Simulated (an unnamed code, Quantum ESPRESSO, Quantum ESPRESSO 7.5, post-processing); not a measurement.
# Screening and band shifts of 1T-TaS2, 1 layer

How does 1T-TaS2, 1 layer respond to a gate-like field without added charge?

Main program and level: Quantum ESPRESSO 7.5; plane-wave DFT, PBE, SG15 norm-conserving pseudopotentials (geometry and cross-check by the unnamed code with PAW datasets; geometry under PBE).

**1. The starting structure**

The cell holds 3 atoms: 2 S and 1 Ta. Cell: a = 3.340 Å, b = 3.340 Å, c = 20.488 Å, α = 90.0°, β = 90.0°, γ = 120.0°. It derives from TaS2. Vacuum lies along c.

This run has no spin polarisation although its electron count is odd. A spin-polarised state was not tried and may lie lower.

**2. Geometry from the unnamed code**

A relaxation in the unnamed code fixes the structure of this slab for the runs on it.

input.yaml

```yaml
crystal:
  lattice:
    - [3.34, 0.0, 0.0]
    - [-1.67, 2.8925248486, 0.0]
    - [0.0, 0.0, 20.4879602444]
  atoms:
    - { symbol: S, position: [0.6666666667, 0.3333333333, 0.4148778062] }
    - { symbol: Ta, position: [0.0, 0.0, 0.5] }
    - { symbol: S, position: [0.3333333333, 0.6666666667, 0.5851221938] }
kpoints:
  mp_grid: { grid: [12, 12, 1] }
hamiltonian:
  xc: pbe
scf:
  occupations: { method: fermi_dirac, width: 0.05 }
  convergence: { dr2_threshold: 1.0e-08 }
efield:
  axis: 3
  dipole_correction: true
  ramp_position: 0.97
  ramp_width: 0.04
relax:
  f_tol: 0.01
  cell: { fix: [c, alpha, beta] }
output:
  write_potential: true
  write_density: true
  volumetric_format: npy
```

Run with:

```bash
dft run input.yaml --threads 4 --pin off --max-ram 8192MiB --backend cpu --events-out ev --progress --plain --runs-dir out
```

The runs that follow: ground state: no field; potential by pp.x; band structure: no field; ground state: field 0.1 V/Å; self-consistent run: field 0.2 V/Å; electrostatic potential; band structure: field 0.2 V/Å; self-consistent run: field 0.3 V/Å; band structure: field 0.3 V/Å; density by pp.x; charge moved by a field of 0.2 V/Å; polarisability from the dipole between 0 and 0.1 V/A; dipole against field; the same in the unnamed code: field 0.1 V/Å; the same in the unnamed code: field -0.1 V/Å; dipole against field, the unnamed code; self-consistent run, with ecutwfc = 30 and ecutrho = 120; self-consistent run, with ecutwfc = 8 and ecutrho = 56; worked from the printed numbers. Settings of the main run: tefield on, dipfield on, cutoff 60 Ry, smearing, fd smearing, smearing width 0.004 Ry, edir 3, emaxpos 0.97, eopreg 0.04, eamp 0 Hartree a.u., SCF threshold 1.00e-9 Ry, sg15-pbe-1.2 potentials, 12×12×1 k-mesh, mpi ranks 4, pools 4, omp threads 1.

What does the calculation give for the polarisability along the normal, a cell; and sheet polarisability 4πα/A?

The sheet answers a field with a polarisability of 3.91 Å³ a cell, or 4πα/A = 4.97 Å (PBE, SG15 norm-conserving). In pw.x the dipole follows the field linearly over the range tried. A perfect conductor 4.97 Å thick would screen alike; the outer atoms lie 3.06 Å apart. At 0.1 V/Å the sheet takes 0.497 eV off the potential drop.

| Item | Value |
| --- | --- |
| polarisability along the normal, a cell | 3.91 Å³ |
| sheet polarisability 4πα/A | 4.97 Å |
| dipole without a field | 0 e·Å |

Quantum ESPRESSO and the unnamed code give 3.912 and 3.908 Å³ for the polarisability (pw.x from 0 and 0.1 V/Å, the unnamed code from ±0.1 V/Å), which agree. The ions stay at their zero-field places, so this is the electrons' response alone. Without a field the sheet has no gap. Spin-orbit coupling is left out; depending on the atoms that carry the levels of interest, it can split and shift them by tenths of an eV to an eV or more. The runs have no spin polarisation although the electron count is odd.

Wall times in the study that this comes from, which may hold more runs than are used here (PBE, TaS2, 3 atoms), on shared hosts:

| program | run | k-mesh | cutoff | hardware | runs | wall time |
| --- | --- | --- | --- | --- | --- | --- |
| unnamed code | cell relaxation | 12×12×1 | 420 eV | 4 threads of Arm Neoverse V1 | 1 | 7.9 s |
| unnamed code | SCF | 12×12×1 | 420 eV | 4 threads of Arm Neoverse V1 | 2 | 2.5 to 3 s each |

Each time is that of one step. Some steps read the files of earlier runs, which need not all be listed here.

[Logs are printed without paths, hosts, clocks, repeated set-up lines and the standing remarks that a program may print on its own settings, such as how far it seeks lower states.]

[Hosts, paths, dates, database ids (printed as entryN), source tags and the programs' standing remarks are cut or masked in the printed files.]

[Maps of the electrostatic potential energy from the unnamed code leave out the sawtooth potential of an applied field or a dipole correction, so their vacuum need not be flat; planar profiles and work functions include it.]
